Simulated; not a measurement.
# SbP (model cell, started as NiAs type): phonon inputs changed

Wanted: the effect of changed and faulty phonon settings on SbP (model cell, started as NiAs type).

Method: DFT r2SCAN, scalar-relativistic, plane waves, PAW.

The structure was built from a prototype and need not be the compound's stable phase.

**1. Starting point**

It takes space group P6_3/mmc (No. 194, hexagonal). Conventional cell: a = 3.810 Å, b = 3.810 Å, c = 7.138 Å, α = 90.00°, β = 90.00°, γ = 120.00°. Sb has 6 P at 2.83 Å nearest. Nearest to P lie 6 Sb at 2.83 Å. Farther neighbours are not listed.

Structure file:

```cif
data_structure
_symmetry_space_group_name_H-M 'P 1'
_symmetry_Int_Tables_number 1
_cell_length_a 3.8102
_cell_length_b 3.8102
_cell_length_c 7.1375
_cell_angle_alpha 90.000
_cell_angle_beta 90.000
_cell_angle_gamma 120.000
_cell_volume 89.74
loop_
_atom_site_label
_atom_site_type_symbol
_atom_site_fract_x
_atom_site_fract_y
_atom_site_fract_z
_atom_site_occupancy
Sb1 Sb 0.00000 0.00000 0.00000 1
Sb2 Sb 0.00000 0.00000 0.50000 1
P3 P 0.33333 0.66667 0.25000 1
P4 P 0.66667 0.33333 0.75000 1
```

**2. Modes at Γ**

The cell comes from relaxations at this level that are not shown. The zone centre comes first: it holds the modes that light can see, as far as symmetry allows. No field response is asked, since the mesh shows no gap.

The input, input.yaml:

```yaml
crystal:
  lattice:
    - [3.8101862182, 2.9157e-06, 0.0]
    - [-1.9050956341, 3.2997166003, 0.0]
    - [0.0, 0.0, 7.137504629]
  atoms:
    - { symbol: Sb, position: [0.0, 0.0, 0.0] }
    - { symbol: Sb, position: [0.0, 0.0, 0.5] }
    - { symbol: P, position: [0.3333333333, 0.6666666667, 0.25] }
    - { symbol: P, position: [0.6666666667, 0.3333333333, 0.75] }
kpoints:
  mp_grid: { grid: [12, 12, 6] }
hamiltonian:
  xc: r2scan
scf:
  occupations: { method: methfessel_paxton, width: 0.2 }
output:
  eigenvalues: true
phonons:
  method: dfpt
```

Run with:

```sh
$ dft run input.yaml --threads 4 --pin off --max-ram 7168MiB --backend cpu --events-out ev --progress --plain --runs-dir out
```

Numbers of over 12 decimals in the logs are rounded to 6 here.

What it wrote:

```text
Engine: dft, aarch64-unknown-linux-gnu
Pseudopotentials: kind: paw
Pseudopotential: Sb, paw, valence charge 15, recommended cutoff 500 eV (meta_gga), Sb.paw
Pseudopotential: P, paw, valence charge 5, recommended cutoff 500 eV (meta_gga), P.paw
Functional definition: r2SCAN
  parameter k0 = 0.174
  parameter k1 = 0.065
  parameter a1 = 4.9479
  exchange = r2scan_x(k0 = k0, k1 = k1, a1 = a1)
  correlation = r2scan_c
Crystal: 4 atoms, lattice volume = 89.737 Å³
Basis set: ecut = 500 eV, 2229 PW (Γ), exchange–correlation on 150×150×270 points (125 copies of the dense FFT grid, shifted against one another)
Bands: 24, of which v1, the nominal top of the filled ones, is band 20 counted from 1 (19 counted from 0)
Symmetry: 24 space group operations
k-points: 242 of 864 (irreducible under 2 space group operations, time reversal used)
Non-local potential: Sb, projectors of the file, l = 0: 2, l = 1: 2, l = 2: 2, l = 3: 2
Non-local potential: P, projectors of the file, l = 0: 2, l = 1: 2, l = 2: 2
PAW form: soft (Blöchl's): semilocal exchange-correlation on the pseudo side does not see the compensation charge
PAW frozen core: Sb, regenerated for the run's functional (the file was generated under x = pbe(κ = 0.804, μ = 0.219515), c = pbe(β = 0.066725))
PAW frozen core: P, regenerated for the run's functional (the file was generated under x = pbe(κ = 0.804, μ = 0.219515), c = pbe(β = 0.066725))
PAW one-centre angular grid: Sb, 590 points (default); XC on 160 Gauss nodes
PAW one-centre angular grid: P, 302 points (default); XC on 160 Gauss nodes
Initial density: superposition of atomic densities (neutral atoms: chi_scale 0, normalization atom), corrected by the library's trained network
Initial wavefunctions: pseudopotential atomic-orbital guess
Functional: x = r2scan, c = r2scan; τ floored in thin density (d = 2e-4 eV/Å³)
SCF iter   1: F=—  HF=-14515.342781 eV  |F-HF|=—  |Δ(HF+E_count)|=         —  Δρ=5.18e-3  dr2=1.64e-2  dr2_τ=4.34e-3  ethr=1.77e-3  ⟨swp⟩=6.6  Hψ=28202  notcnv=0
preconditioner: auto → Kerker (q_TF=auto, 2.385 Å⁻¹)  [metal: Δε(μ)=0.058 eV  Ē_g=8.160 eV  σ=0.200 eV  W_gap=0.24  n_scr=22 (ndim 8)  ℏωp=17.5 eV  f_vac=0.000  D(μ)=1.24/eV (n_scr^D=2)]
SCF iter   2: F=—  HF=-14515.377526 eV  |F-HF|=—  |Δ(HF+E_count)|=   3.47e-2  S|Δr|=    0.00e0  Δρ=2.49e-3  dr2=3.03e-3  dr2_τ=1.69e-4  ethr=4.10e-5  ⟨swp⟩=2.3  Hψ=13076  notcnv=0
SCF iter   3: F=—  HF=-14515.378416 eV  |F-HF|=—  |Δ(HF+E_count)|=   8.90e-4  S|Δr|=    0.00e0  Δρ=1.02e-3  dr2=5.88e-4  dr2_τ=2.45e-5  ethr=7.57e-6  ⟨swp⟩=1.5  Hψ=6107  notcnv=0
SCF iter   4: F=—  HF=-14515.378582 eV  |F-HF|=—  |Δ(HF+E_count)|=   1.67e-4  S|Δr|=    0.00e0  Δρ=1.56e-4  dr2=2.18e-5  dr2_τ=1.57e-6  ethr=1.47e-6  ⟨swp⟩=2.9  Hψ=8824  notcnv=0
SCF iter   5: F=—  HF=-14515.378586 eV  |F-HF|=—  |Δ(HF+E_count)|=   3.61e-6  S|Δr|=    0.00e0  Δρ=6.00e-5  dr2=3.90e-6  dr2_τ=2.96e-8  ethr=5.45e-8  ⟨swp⟩=2.6  Hψ=8249  notcnv=0
SCF iter   6: F=—  HF=-14515.378586 eV  |F-HF|=—  |Δ(HF+E_count)|=   8.67e-8  S|Δr|=    0.00e0  Δρ=8.98e-6  dr2=9.39e-8  dr2_τ=2.74e-8  ethr=9.76e-9  ⟨swp⟩=2.0  Hψ=8098  notcnv=0
SCF iter   7: F=—  HF=-14515.378586 eV  |F-HF|=—  |Δ(HF+E_count)|=   1.54e-8  S|Δr|=    0.00e0  Δρ=3.53e-6  dr2=1.48e-8  dr2_τ=3.14e-10  ethr=2.35e-10  ⟨swp⟩=2.1  Hψ=8451  notcnv=0
SCF iter   8: F=—  HF=-14515.378586 eV  |F-HF|=—  |Δ(HF+E_count)|=  1.93e-10  S|Δr|=    0.00e0  Δρ=5.93e-7  dr2=4.91e-10  dr2_τ=1.18e-11  ethr=3.69e-11  ⟨swp⟩=2.3  Hψ=10750  notcnv=0
SCF iter   9: F=—  HF=-14515.378586 eV  |F-HF|=—  |Δ(HF+E_count)|=  9.28e-11  S|Δr|=    0.00e0  Δρ=1.95e-7  dr2=3.23e-11  dr2_τ=3.44e-13  ethr=1.23e-12  ⟨swp⟩=2.2  Hψ=8259  notcnv=0
SCF iter  10: F=-14515.378586 eV  HF=-14515.378586 eV  |F-HF|=1.09e-11  |Δ(HF+E_count)|=  1.29e-10  S|Δr|=    0.00e0  Δρ=3.01e-8  dr2=7.77e-13  dr2_τ=3.59e-14  ethr=1.00e-12  ⟨swp⟩=9.6  Hψ=34452  notcnv=0
SCF 1 converged in 10 iterations: F = -14515.378586 eV  dr2 = 7.77e-13
  greatest PAW one-centre occupation: 0.994 electrons in one spin orbital (limit 2), on the Sb atom at site 0 (counted from 0), in its partial waves of l = 2
DFPT response loops at Γ: preconditioner auto → Kerker (q_TF=auto, 2.385 Å⁻¹) (partly filled bands, converged f_vac=0.000); β = 1.00, the filter's whole step (`scf.mixing.beta` (0.50) is not read by the response loops under this deck's `scf.mixing.preconditioner`; to damp them name `kerker` or `kerker_dos`, under which they read `scf.mixing.beta`, and type it under 1.00, their step now; both keys bind the ground state too); Broyden in place of MSR1
SCF converged after 10 iterations
Stability not checked: this state was not tested for a lower state beside it, because cold or Methfessel-Paxton smearing, or corrected tetrahedra, fill the levels in a way that the test cannot read (fill_not_monotonic; see scf.lower_state_search)
Free energy (F): -14515.378586 eV
Harris-Foulkes:  -14515.378586 eV  (|F-HF|=1.09e-11)
Internal energy: -14515.381162 eV  (E = F + TS)
E sigma→0 (E₀):  -14515.379230 eV
Entropy (-TS):   0.002576 eV (0.644 meV/atom)
Fermi energy:    10.226023 eV
--- Per-component energies (eV) ---
  E_band       = -319.340426
  E_kinetic    = 549.443390
  E_local      = -3294.679920  (includes V_loc(G=0)·N_el)
  E_nonlocal   = 791.866434
  E_hartree    = 1487.513917
  E_xc         = -370.318482
  E_vxc        = -334.305790  (∫ρ·V_xc dr)
  E_paw        = -10353.937388  (= ΣΔE_a)
  E_vpaw       = -1026.400889  (= ΣTr[D̂ρ^β])
  E_aug_tail   = -0.000000  (compensation charges beyond the density's cutoff)
  E_vtau       = 19.708480  (kinetic-family band-sum trace: ∫τ·v_τ [+ j·A + Jᵃ·Aᵃ] dr)
  E_ewald      = -3326.099503
  E_core_change = 0.830390  (= ΣΔE_core)
  E_smearing   = 0.002576  (= −TS)
  E_closure    = -0.000000  (closes the sum)
  Σ components = -14515.378586   (vs F -14515.378586, Δ=0.00e0)
--- Band table (eV; the first three rows and the last of 242) ---
  k-point 0: bands = [... 16 lower, 8.4115, 9.4138, 9.4138, 11.0572, 11.9324, 11.9324, 12.7544, 12.8872]
  k-point 1: bands = [... 16 lower, 8.4685, 9.3346, 9.3346, 10.8656, 11.9635, 11.9635, 12.7819, 12.7819]
  k-point 2: bands = [... 16 lower, 8.8124, 9.1281, 9.1281, 10.3830, 12.0732, 12.0732, 12.5370, 12.5370]
  k-point 241: bands = [... 16 lower, 6.3197, 6.3197, 8.7971, 8.7971, 10.1279, 10.1279, 14.0810, 14.0810]
--- Phonons (Γ-DFPT): 4 representative perturbations + reference, on 242 of 864 k-points (Σ response iterations 31) ---
  k mesh reduced under 2 symmetry operations, with k and −k counted as one. Each operation leaves every solved perturbation unchanged. A smaller set is not considered because the functional reads the kinetic-energy density
  ASR residual: 1.885e-4 → 0.000e0 eV/Å²; symmetrization residual: 6.109e-5 eV/Å²
  ASR residual per site (eV/Å²): 6.21e-5 6.21e-5 1.89e-4 1.89e-4
  Γ frequencies (cm⁻¹): -214.99 0.00 0.00 0.00 41.70 41.70 144.41 144.41 185.23 191.80 191.80 217.44
  non-analytic LO–TO correction: not included (Born effective charges unavailable; polar crystals: no LO–TO splitting at Γ)
```

Elapsed: 6.3 min, on 4 threads of Arm Neoverse V1, shared host; peak memory 3.4 GiB.

Numbers from this step:

| Quantity | Value |
| --- | --- |
| volume per atom | 22.43 Å³ |
| gap on the k-mesh | 0 eV |
| sum-rule residual before enforcement | 1.89e-4 eV/Å² |
| point group | 6/mmm |
| highest optical mode at the zone centre (no LO-TO term) | 217.4 cm⁻¹ |
| lowest optical zone-centre mode | -215.0 cm⁻¹ |

Patterns of degenerate modes are one choice out of their space. The modes at Γ (shares of kinetic energy by element, %) (negative means imaginary):

```tsv
mode	frequency (cm⁻¹)	symmetry	Sb %	P %
1	-215.0	A2u	20	80
2	0.0	acoustic	80	20
3	0.0	acoustic	80	20
4	0.0	acoustic	80	20
5	41.7	E2u	100	0
6	41.7	E2u	100	0
7	144.4	E1u	20	80
8	144.4	E1u	20	80
9	185.2	B2u	100	0
10	191.8	E2g	0	100
11	191.8	E2g	0	100
12	217.4	B1g	0	100
```

Displacements in mode 1 (-215.0 cm⁻¹), the largest set to 1:
```
Sb1  0.00  0.00 -0.25
Sb2  0.00  0.00 -0.25
P3   0.00  0.00  1.00
P4   0.00  0.00  1.00
```

Displacements in mode 12 (217.4 cm⁻¹), the largest set to 1:
```
Sb1  0.00  0.00  0.00
Sb2  0.00  0.00  0.00
P3   0.00  0.00  1.00
P4   0.00  0.00 -1.00
```

Before it was imposed, the acoustic sum rule was missed by 1.9e-4 eV/Å². Small misses are needed for a sound result but don't prove that mesh and cutoff are converged. The lowest optical mode is imaginary, 215.0i cm⁻¹, so the energy falls along it.

**3. Phonons on a q mesh**

The mesh has a single point along some directions, so zone-edge points there are not solved. Linear response on a 2×2×1 q mesh gives force constants as far as a supercell of that size would.

input.yaml, as its differences from that of step 2:

```diff
@@ -20 +20,9 @@
   method: dfpt
+  qmesh: [2, 2, 1]
+  temperatures: { t_max: 1000, t_step: 50 }
+  qpath:
+    path:
+      - [[0.0, 0.0, 0.0], [0.5, 0.0, 0.0], [0.33333333, 0.33333333, 0.0], [0.0, 0.0, 0.0], [0.0, 0.0, 0.5], [0.5, 0.0, 0.5], [0.33333333, 0.33333333, 0.5], [0.0, 0.0, 0.5]]
+      - [[0.5, 0.0, 0.5], [0.5, 0.0, 0.0]]
+      - [[0.33333333, 0.33333333, 0.5], [0.33333333, 0.33333333, 0.0]]
+    npoints: 10
```

What it wrote:

```text
[...]
Crystal: 4 atoms, lattice volume = 89.737 Å³
Basis set: ecut = 500 eV, 2229 PW (Γ), exchange–correlation on 150×150×270 points (125 copies of the dense FFT grid, shifted against one another)
Bands: 24, of which v1, the nominal top of the filled ones, is band 20 counted from 1 (19 counted from 0)
Symmetry: 24 space group operations
k-points: 242 of 864 (irreducible under 2 space group operations, time reversal used)
[...]
SCF iter   1: F=—  HF=-14515.342781 eV  |F-HF|=—  |Δ(HF+E_count)|=         —  Δρ=5.18e-3  dr2=1.64e-2  dr2_τ=4.34e-3  ethr=1.77e-3  ⟨swp⟩=6.6  Hψ=28202  notcnv=0
[...]
SCF iter  10: F=-14515.378586 eV  HF=-14515.378586 eV  |F-HF|=1.09e-11  |Δ(HF+E_count)|=  1.29e-10  S|Δr|=    0.00e0  Δρ=3.01e-8  dr2=7.77e-13  dr2_τ=3.59e-14  ethr=1.00e-12  ⟨swp⟩=9.6  Hψ=34452  notcnv=0
SCF 1 converged in 10 iterations: F = -14515.378586 eV  dr2 = 7.77e-13
[...]
phonons: the bands overlap, so this run is a metal and interpolates without the dipole-dipole term. If the crystal is really an insulator or semiconductor, its LO-TO splitting is missing
[...]
NSCF: frozen V_eff on 76 k-points
[...]
SCF converged after 10 iterations
[...]
Free energy (F): -14515.378586 eV
[...]
Internal energy: -14515.381162 eV  (E = F + TS)
E sigma→0 (E₀):  -14515.379230 eV
Entropy (-TS):   0.002576 eV (0.644 meV/atom)
Fermi energy:    10.226023 eV
[...]
--- Band table (eV; the first three rows and the last of 242) ---
  k-point 0: bands = [... 16 lower, 8.4115, 9.4138, 9.4138, 11.0572, 11.9324, 11.9324, 12.7544, 12.8872]
  k-point 1: bands = [... 16 lower, 8.4685, 9.3346, 9.3346, 10.8656, 11.9635, 11.9635, 12.7819, 12.7819]
  k-point 2: bands = [... 16 lower, 8.8124, 9.1281, 9.1281, 10.3830, 12.0732, 12.0732, 12.5370, 12.5370]
  k-point 241: bands = [... 16 lower, 6.3197, 6.3197, 8.7971, 8.7971, 10.1279, 10.1279, 14.0810, 14.0810]
[...]
ASR residual: 1.885e-4 → 0.000e0 eV/Å²; symmetrization residual: 6.109e-5 eV/Å²
  ASR residual per site (eV/Å²): 6.21e-5 6.21e-5 1.89e-4 1.89e-4
[...]
--- Phonons (arbitrary-q DFPT): 2 irreducible q on the 2×2×1 mesh ---
  q = [0.0000, 0.0000, 0.0000] (star 1, of the zone-centre solve; hermiticity 1.25e-5, symmetrization 6.25e-6): -214.99 -0.00 0.00 0.00 41.70 41.70 144.41 144.41 185.23 191.80 191.80 217.44
  q = [0.0000, -0.5000, 0.0000] (star 3, 6 solved perturbations in 1878 linear systems a pass and spin channel, the states on 436 of 864 k-point pairs; hermiticity 8.25e-6, symmetrization 8.44e-9): -169.39 31.26 49.72 82.99 95.06 99.62 145.95 148.55 194.10 209.82 215.59 225.68
  sum rule: each row above includes the acoustic sum rule's correction from the zone centre's row sums; it moved no ω² by more than (1.29 cm⁻¹)²
  mesh force constants: q→R imaginary residual 2.63e-17; ASR residual 1.885e-4 → 0.000e0 eV/Å²; symmetrization residual 4.441e-15 eV/Å²
  interpolated dispersion: 93 rows × 12 modes
  density of states and harmonic sums: on the 20×20×9 q-mesh, interpolated from the force constants of a 2×2×1 supercell (no non-analytic term)
  largest difference from the sums on the solved wave vectors: F 1.26e-1 eV, S 1.82e-4 and C_V 6.68e-5 eV/K
  zero-point energy: 0.087591 eV/cell   skipped modes (ω ≤ 0): 245, of them read as no rigid motion or as one in doubt: 242 (1.098e0 modes/cell left out, lowest -214.99 cm⁻¹)   left out of the sums: 9.16e-2 of the cell's modes: C_V's classical limit lies that fraction below 3 k_B per atom; for a crystal, a wire or a layer, F and S can be off by more, and a phonons.interpolated_qmesh denser along its periods is the remedy for the sampling
```

It took 19 min on 4 threads; peak memory 4.1 GiB; 74 min of CPU time.

This step gave:

```
lowest mode on the q mesh (acoustic modes at Γ apart)         : -215.0 cm⁻¹
highest frequency at a solved wavevector (no LO-TO term at Γ) : 225.7 cm⁻¹
```

Frequencies (cm⁻¹) solved at each irreducible wavevector; negative means imaginary. Frequencies by wavevector, by row:

```tsv
q in reciprocal lattice units	star	mode 1	mode 2	mode 3	mode 4	mode 10	mode 11	mode 12
0 0 0	1	-215	0	0	0	191.8	191.8	217.4
0 -0.5 0	3	-169.4	31.3	49.7	83	209.8	215.6	225.7
```

Symmetry leaves 2 wavevectors to solve. The lowest mode among them, the acoustic zeros apart, lies at Γ and is imaginary, 215.0i cm⁻¹, so the energy falls along it.

**4. Test: SCF threshold 0.001 eV**

The change under test: SCF threshold 0.001 eV. Left out, the threshold of a response run is 1e-10 eV or tighter, since second derivatives need a tighter ground state than energies do; the typed value is looser. Against the base run the input also has a cap on SCF iterations.

input.yaml, as its differences from that of step 3:

```diff
@@ -16,2 +16,4 @@
   occupations: { method: methfessel_paxton, width: 0.2 }
+  max_iter: 70
+  convergence: { dr2_threshold: 0.001 }
 output:
```

What it wrote:

```text
Engine: dft, aarch64-unknown-linux-gnu
Pseudopotentials: kind: paw
Pseudopotential: Sb, paw, valence charge 15, recommended cutoff 500 eV (meta_gga), Sb.paw
Pseudopotential: P, paw, valence charge 5, recommended cutoff 500 eV (meta_gga), P.paw
Functional definition: r2SCAN
  parameter k0 = 0.174
  parameter k1 = 0.065
  parameter a1 = 4.9479
  exchange = r2scan_x(k0 = k0, k1 = k1, a1 = a1)
  correlation = r2scan_c
Crystal: 4 atoms, lattice volume = 89.737 Å³
Basis set: ecut = 500 eV, 2229 PW (Γ), exchange–correlation on 150×150×270 points (125 copies of the dense FFT grid, shifted against one another)
Bands: 24, of which v1, the nominal top of the filled ones, is band 20 counted from 1 (19 counted from 0)
Symmetry: 24 space group operations
k-points: 242 of 864 (irreducible under 2 space group operations, time reversal used)
Non-local potential: Sb, projectors of the file, l = 0: 2, l = 1: 2, l = 2: 2, l = 3: 2
Non-local potential: P, projectors of the file, l = 0: 2, l = 1: 2, l = 2: 2
PAW form: soft (Blöchl's): semilocal exchange-correlation on the pseudo side does not see the compensation charge
PAW frozen core: Sb, regenerated for the run's functional (the file was generated under x = pbe(κ = 0.804, μ = 0.219515), c = pbe(β = 0.066725))
PAW frozen core: P, regenerated for the run's functional (the file was generated under x = pbe(κ = 0.804, μ = 0.219515), c = pbe(β = 0.066725))
PAW one-centre angular grid: Sb, 590 points (default); XC on 160 Gauss nodes
PAW one-centre angular grid: P, 302 points (default); XC on 160 Gauss nodes
Initial density: superposition of atomic densities (neutral atoms: chi_scale 0, normalization atom), corrected by the library's trained network
Initial wavefunctions: pseudopotential atomic-orbital guess
Functional: x = r2scan, c = r2scan; τ floored in thin density (d = 2e-4 eV/Å³)
SCF iter   1: F=—  HF=-14515.342784 eV  |F-HF|=—  |Δ(HF+E_count)|=         —  Δρ=5.18e-3  dr2=1.64e-2  dr2_τ=4.34e-3  ethr=1.77e-3  ⟨swp⟩=6.6  Hψ=28202  notcnv=0
preconditioner: auto → Kerker (q_TF=auto, 2.385 Å⁻¹)  [metal: Δε(μ)=0.058 eV  Ē_g=8.160 eV  σ=0.200 eV  W_gap=0.24  n_scr=22 (ndim 8)  ℏωp=17.5 eV  f_vac=0.000  D(μ)=1.24/eV (n_scr^D=2)]
SCF iter   2: F=—  HF=-14515.377526 eV  |F-HF|=—  |Δ(HF+E_count)|=   3.47e-2  S|Δr|=    0.00e0  Δρ=2.48e-3  dr2=3.03e-3  dr2_τ=1.69e-4  ethr=4.10e-5  ⟨swp⟩=2.3  Hψ=13062  notcnv=0
SCF iter   3: F=—  HF=-14515.378415 eV  |F-HF|=—  |Δ(HF+E_count)|=   8.90e-4  S|Δr|=    0.00e0  Δρ=1.02e-3  dr2=5.89e-4  dr2_τ=2.45e-5  ethr=7.57e-6  ⟨swp⟩=1.5  Hψ=6095  notcnv=0
SCF iter   4: F=—  HF=-14515.378583 eV  |F-HF|=—  |Δ(HF+E_count)|=   1.67e-4  S|Δr|=    0.00e0  Δρ=1.56e-4  dr2=2.18e-5  dr2_τ=1.58e-6  ethr=1.47e-6  ⟨swp⟩=2.9  Hψ=8823  notcnv=0
SCF iter   5: F=-14515.378585 eV  HF=-14515.378586 eV  |F-HF|=7.49e-7  |Δ(HF+E_count)|=   3.31e-6  S|Δr|=    0.00e0  Δρ=6.02e-5  dr2=3.94e-6  dr2_τ=2.99e-8  ethr=5.45e-8  ⟨swp⟩=15.2  Hψ=58867  notcnv=0
SCF 1 converged in 5 iterations: F = -14515.378585 eV  dr2 = 3.94e-6
  Residual-converged pass: ⟨swp⟩=1.0  Hψ=6786  notcnv=0  max |occ|·‖R‖ = 7.1e-9 eV (tolerance 1.0e-8 eV)  dr2=3.94e-6  dr2_τ=2.99e-8  dr2_onsite=1.62e-7  max |Δocc| = 3.1e-10
[...]
phonons: the bands overlap, so this run is a metal and interpolates without the dipole-dipole term. If the crystal is really an insulator or semiconductor, its LO-TO splitting is missing
DFPT response loops at Γ: preconditioner auto → Kerker (q_TF=auto, 2.385 Å⁻¹) (partly filled bands, converged f_vac=0.000); β = 1.00, the filter's whole step (`scf.mixing.beta` (0.50) is not read by the response loops under this deck's `scf.mixing.preconditioner`; to damp them name `kerker` or `kerker_dos`, under which they read `scf.mixing.beta`, and type it under 1.00, their step now; both keys bind the ground state too); Broyden in place of MSR1
```

Elapsed: 4.8 min, on 4 threads; peak memory 3.4 GiB.

Residual by cycle:

cycle, log10 residual and a bar from the least value:
```
        1       -1.8 ##############################
        2       -2.5 ########################
        3       -3.2 ##################
        4       -4.7 ######
        5       -5.4
```

The run was cut off at its time limit.

After 5 cycles the residual stands at 3.9e-6.

The fault put into the input: an SCF threshold too loose for phonons.

[end of part 1 of 2]

[Logs are printed without paths, hosts, clocks, repeated set-up lines and the standing remarks that a program may print on its own settings, such as how far it seeks lower states.]

[Hosts, paths, dates, database ids (printed as entryN), source tags and the programs' standing remarks are cut or masked in the printed files.]
